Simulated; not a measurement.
Entries from a set of simulations; values are calculated unless marked as measured.

```
Lattice dynamics of CdF2 monolayer (1T)
1.0
     3.44019    0.00000    0.00000
    -1.72010    2.97929    0.00000
     0.00000    0.00000   27.60000
Cd F
1 2
Direct
  0.00000 0.00000 0.36232
  0.33333 0.66667 0.39757
  0.66667 0.33333 0.32706
# method: DFT LDA, scalar-relativistic, plane waves, PAW; PAW set soft_1
# program: unnamed code
# settings of one run: cutoff 420 eV, 12×12×1 k-mesh, 6×6×1 q-mesh, fixed occupations, PAW set soft 1
# cost: 5 runs, 15 min in all on 4 threads of Arm Neoverse V1, shared host (the runs of this entry)
# notes: Values taken over the cell’s volume include its vacuum. The program’s warnings: phonon interpolation lacks quadrupole term and symmetry narrowed by fft grid. In a sheet or slab the interpolated bending branch near Γ is rough, since the rotational sum rule isn’t imposed. The PAW files were made for PBE and serve the other functionals too. The starting cell was built on a prototype and not taken from a measurement. These are harmonic frequencies at zero temperature: anharmonic shifts, linewidths and thermal expansion are left out.
# space group after relaxation (within 0.01 Å): P-3m1
# area per atom: 3.42 Å²
# gap on the k-mesh: 3.80 eV
# highest optical mode at the zone centre (no LO-TO term): 325 cm⁻¹
# lowest optical zone-centre mode: 257 cm⁻¹
# largest Born charge (third of the trace): 1.94 e
# lowest mode on the q mesh (acoustic modes at Γ apart): 13.5 cm⁻¹
# highest frequency on the path or at a solved wavevector: 396 cm⁻¹
# zero-point energy per atom: 42.8 meV
# heat capacity at 300 K: 22.1 J/(mol atoms K)
# vibrational entropy at 300 K: 29.8 J/(mol atoms K)
# imaginary modes on the 6×6×1 q mesh: none
```

[Logs are printed without paths, hosts, clocks, repeated set-up lines and the standing remarks that a program may print on its own settings, such as how far it seeks lower states.]

[Hosts, paths, dates, database ids (printed as entryN), source tags and the programs' standing remarks are cut or masked in the printed files.]
